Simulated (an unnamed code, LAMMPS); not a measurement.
# A ladder of settings on liquid mixture of diethyl ether and H2O at 380 K (219 atoms), part 2 of 2

Aim: see how far forces, energy, pressure and gap of liquid mixture of diethyl ether and H2O at 380 K (219 atoms) move when the settings change, and what each change costs. A setting counts as converged where the r.m.s. difference of forces stays under 1 % of the r.m.s. force.

unnamed code; Kohn-Sham DFT, PBE+D4, PAW (set soft_2), plane waves.

The cell: 36 C, 37 O and 146 H. The network of contacts between molecules at the start is that of the classical potential that made the cell. The density was typed from a rule of thumb and may lie off the real one at this temperature. Only the Γ point is sampled, in a cell whose shortest periodic width is 14 Å.

So far. Step 7 (Functional BLYP+D4): Forces differ from the reference by 96 meV/Å r.m.s., 12 % of their size; the pressure by +0.084 GPa and the gap by +0.063 eV. It took 2.4 min and 23 cycles; the reference's time can't be set against it, since the two runs asked for unlike analyses. Step 8 (Changed: scf.mixing.algorithm = "broyden" and …): Forces differ from the reference by 0.006 meV/Å r.m.s., 8.0e-4 % of their size, well within a tolerance of 1 %.

## Step 10: What the reference run shows (continued)

Valence density in the bc plane at fractional x = 0.244, with atoms of O and H and C within 0.2 Å of it. It is the smooth field of the valence electrons, not physical close to the nuclei.

Values in e/Å³, 13 rows by 16 columns, each cell a mean:
```
0.0 0.1 0.1 0.1 0.0 0.1 0.3 0.9 0.2 0.1 0.9 1.1 0.1 0.0 0.1 0.0
0.0 0.0 0.4 0.3 0.0 0.1 0.8 1.5 0.8 0.1 0.2 0.3 0.1 0.0 0.0 0.0
0.1 0.1 1.9 1.8 0.1 0.1 0.1 0.2 0.2 0.0 0.0 0.2 0.4 0.1 0.0 0.0
2.4 0.3 0.2 0.1 0.0 0.0 0.0 0.0 0.0 0.0 0.0 0.3 0.9 0.3 0.1 0.7
1.6 0.2 0.0 0.0 0.4 1.1 0.2 0.1 0.1 0.1 0.5 0.2 0.2 0.5 0.4 0.8
0.1 0.8 0.8 0.1 1.2 2.3 0.2 0.0 0.0 0.6 4.2 1.1 0.5 2.5 1.3 0.1
0.1 1.8 3.5 0.3 0.1 0.1 0.0 0.0 0.0 0.2 0.5 0.1 0.1 0.2 0.1 0.0
0.1 0.1 0.2 0.0 0.0 0.0 0.0 0.2 0.2 0.0 0.0 0.0 0.1 0.0 0.1 0.5
0.2 0.0 0.0 0.0 0.0 0.0 0.3 2.1 0.8 0.0 0.0 0.2 1.1 0.3 0.1 0.7
1.2 0.1 0.1 0.0 0.0 0.0 0.1 0.6 0.2 0.0 0.1 0.4 1.3 0.2 0.1 1.1
2.4 0.9 0.7 0.1 0.0 0.0 0.0 0.0 0.1 1.3 1.9 0.3 0.1 0.1 0.1 2.2
0.2 0.3 0.3 0.0 0.0 0.0 0.0 0.0 0.1 1.7 2.4 0.2 0.1 0.4 0.7 0.4
0.0 0.0 0.0 0.0 0.0 0.0 0.0 0.1 0.0 0.1 0.3 0.1 0.1 0.3 0.9 0.4
```
Columns run along b (13.7 Å), rows up along c (13.7 Å). Atoms in or near the plane, at fractional coordinates: O at (0.99, 0.21), H at (0.13, 0.15), C at (0.45, 0.89), H at (0.51, 0.85), O at (0.65, 0.57), H at (0.80, 0.70), O at (0.13, 0.50), H at (0.07, 0.54), H at (0.79, 0.56), O at (0.62, 0.14), H at (0.67, 0.19), H at (0.64, 0.07), H at (0.78, 0.34), H at (0.51, 0.36) and more.

Mean Löwdin charges: C -0.26, H +0.26, O -0.61 e (they miss 1.3 % of the electrons, so they add up to more than the cell's charge). The largest share in the top eV of filled states is O p (72 % of the projected weight), and in the lowest eV of empty states H s (66 % of the projected weight).

## Step 11: Structure statistics

These statistics describe the geometry on which the runs were made.

Density 0.759 g/cm³, 11.70 Å³ an atom.

g(r), total and by pair (bins of 0.2 Å):

```csv
r (Å),total,H-H,H-O,H-C,O-O,O-C,C-C
0.90,1.39,0.00,6.15,0.00,0.00,0.00,0.00
1.10,4.20,0.00,4.49,14.55,0.00,0.00,0.00
1.30,0.09,0.00,0.00,0.00,0.00,1.62,0.00
1.50,0.66,0.00,0.16,0.00,0.00,5.20,12.50
1.70,1.23,2.51,0.47,0.00,0.00,0.00,0.00
1.90,0.76,0.95,1.42,0.10,0.00,0.00,0.00
2.10,1.16,0.48,1.53,2.76,0.00,0.00,0.00
2.30,0.88,0.89,0.46,1.11,0.00,1.55,2.03
2.50,0.97,1.27,0.78,0.65,0.70,0.89,0.54
2.70,0.97,1.20,1.04,0.57,2.63,0.00,0.00
2.90,0.91,0.98,1.07,0.49,4.28,0.00,0.00
3.10,0.94,1.04,1.31,0.60,0.64,0.24,0.64
3.30,0.90,0.90,1.21,0.61,1.22,0.84,0.28
3.50,0.87,0.77,1.21,0.73,0.24,1.25,0.87
3.70,0.93,0.89,0.92,0.90,0.99,1.23,1.03
3.90,0.98,0.92,0.91,1.17,0.97,1.15,0.61
4.10,0.95,1.03,0.92,0.96,0.88,0.65,0.38
4.30,1.01,1.06,0.97,1.10,0.89,0.58,0.85
4.50,1.08,1.12,1.06,0.98,1.69,0.98,1.10
4.70,1.06,0.99,1.14,1.07,1.07,1.21,1.14
4.90,1.00,1.05,0.87,1.01,1.11,1.18,0.85
5.10,1.06,1.07,1.07,1.05,0.91,0.79,1.64
5.30,1.02,0.98,1.02,0.95,1.49,1.23,1.24
5.50,1.03,1.00,1.15,1.05,0.83,0.92,0.79
5.70,1.02,1.03,1.01,0.93,1.27,1.23,1.00
5.90,0.99,1.04,1.04,0.91,0.99,0.70,1.12
6.10,0.95,0.94,0.89,1.07,0.80,0.91,0.94
6.30,1.02,0.99,0.98,1.12,1.00,1.05,0.99
```

Bonds by pair of elements; cutoffs follow the first minimum of g(r), held within bounds set by covalent radii, and pairs that aren't listed don't count as bonded:

```csv
pair A-B,cutoff (Å),bonds,mean length (Å),spread (Å),shortest (Å),B about A,A about B
H-O,1.21,56,1,0,1,0.384,1.51
H-C,1.34,90,1.10,0.033,1.02,0.616,2.5
O-C,1.73,18,1.43,0.031,1.37,0.486,0.5
C-C,1.85,18,1.50,0.033,1.44,1,1
```

How many atoms have how many bonded neighbours:

```csv
element,mean,1,2,4
C,4,0,0,36
H,1,146,0,0
O,2,0,37,0
```

Bond angles (no mean is given where the spread exceeds 20°):

```csv
angle,count,mean (°),spread (°)
C-C-H,90,111,4.8
H-C-H,72,108,4.7
H-C-O,36,109,4.1
H-O-H,28,110,0
C-C-O,18,109,3
```

Hydrogen bonds between water molecules (O–O under 3.5 Å, H–O···O angle under 30°):

```csv
hydrogen bonds to other water,molecules
0,2
1,5
2,6
3,10
4,4
5,1
```

With the cutoffs above, all C atoms have 4, all H atoms have 1 and all O atoms have 2 bonded neighbours. The C-C-H angle averages 111° with a spread of 5°. The 28 water molecules hold 2.43 hydrogen bonds each to other water on average, with a mean O–O distance of 2.88 Å.

A closer look about C1, which bears the longest force: 8 atoms, nearest first, numbered in the order of the input, with positions taken from that point.

```csv
atom,x,y,z,distance (Å),bonds,Löwdin charge (e),Fx,Fy,Fz (eV/Å)
C1,0.00,0.00,0.00,0.00,4,-0.44,1.44,3.11,0.01
H7,-0.82,-0.65,0.14,1.05,1,0.22,-0.80,-1.12,0.18
H6,1.00,-0.45,0.04,1.10,1,0.18,-0.42,-0.25,0.31
H8,-0.09,0.84,0.76,1.13,1,0.17,0.38,-1.02,-0.19
C2,-0.17,0.72,-1.34,1.53,4,-0.05,-0.06,-0.02,0.55
H10,-1.04,1.40,-1.21,2.12,1,0.18,0.06,-0.47,-0.62
H9,-0.33,-0.06,-2.11,2.14,1,0.17,-0.02,0.62,-0.24
O3,0.95,1.59,-1.70,2.51,2,-0.33,-0.55,-0.94,0.49
```

The column of bonds counts only the pairs H-O within 1.21 Å, H-C within 1.34 Å, O-C within 1.73 Å, C-C within 1.85 Å; other neighbours, such as metal atoms beside each other in a compound, aren't counted, and periodic images can show an atom twice.

## Step 12: Outcome

| Item | Value |
| --- | --- |
| free energy per atom | -147.8020 eV/atom |
| pressure | 0.1018 GPa |
| r.m.s. force component | 0.7701 eV/Å |
| gap (highest filled to lowest empty level) | 3.679 eV |
| wall time of the 6 DFT runs | 5.8 min |

In words: Tightening the reference moves its forces by 0.0012 % with the preset high at the same cutoff, within the tolerance. No finished run tests a higher cutoff or a denser k-mesh on its own, so convergence there is open. Of the other numerical variants, scf.mixing.algorithm = "broyden" and scf.mixing.beta = 0.9 (8.0e-4 %) stays within 1 % of the reference; cutoff 250 eV (29 %) and cutoff 200 eV (73 %) lie over 1 %. The change to functional BLYP+D4 moves the forces by 96 meV/Å r.m.s. (12 %).

The highest filled and lowest empty levels differ by 3.68 eV (at Γ alone); a semilocal functional tends to put such gaps too low. In a disordered cell it changes from sample to sample and from frame to frame. With the cutoffs above, all C atoms have 4, all H atoms have 1 and all O atoms have 2 bonded neighbours. The 28 water molecules hold 2.43 hydrogen bonds each to other water on average, with a mean O–O distance of 2.88 Å.

Caveats: The force components of 0.77 eV/Å r.m.s. reflect the temperature of the frame as well as the gap between the generating potential and DFT, above all in bond lengths inside molecules. The pressure of a single frame lacks the kinetic term.

Measured cost of this study's runs, whether or not they are used above (H146C36O37, 219 atoms), on shared hosts:

| program | run | level | k-mesh | cutoff | hardware | runs | wall time |
| --- | --- | --- | --- | --- | --- | --- | --- |
| unnamed code | SCF and DOS | PBE+D4 | 1×1×1 | 420 eV | 4 threads of Arm Neoverse V2 | 3 | 48 to 55 s each |
| unnamed code | SCF and DOS (altered settings) | PBE+D4 | 1×1×1 | 200 eV | 4 threads of Arm Neoverse V2 | 1 | 23 s |
| unnamed code | SCF and DOS (altered settings) | PBE+D4 | 1×1×1 | 250 eV | 4 threads of Arm Neoverse V2 | 1 | 27 s |
| unnamed code | SCF and DOS | BLYP+D4 | 1×1×1 | 420 eV | 4 threads of Arm Neoverse V2 | 1 | 2.4 min |

[Logs are printed without paths, hosts, clocks, repeated set-up lines and the standing remarks that a program may print on its own settings, such as how far it seeks lower states.]

[Hosts, paths, dates, database ids (printed as entryN), source tags and the programs' standing remarks are cut or masked in the printed files.]
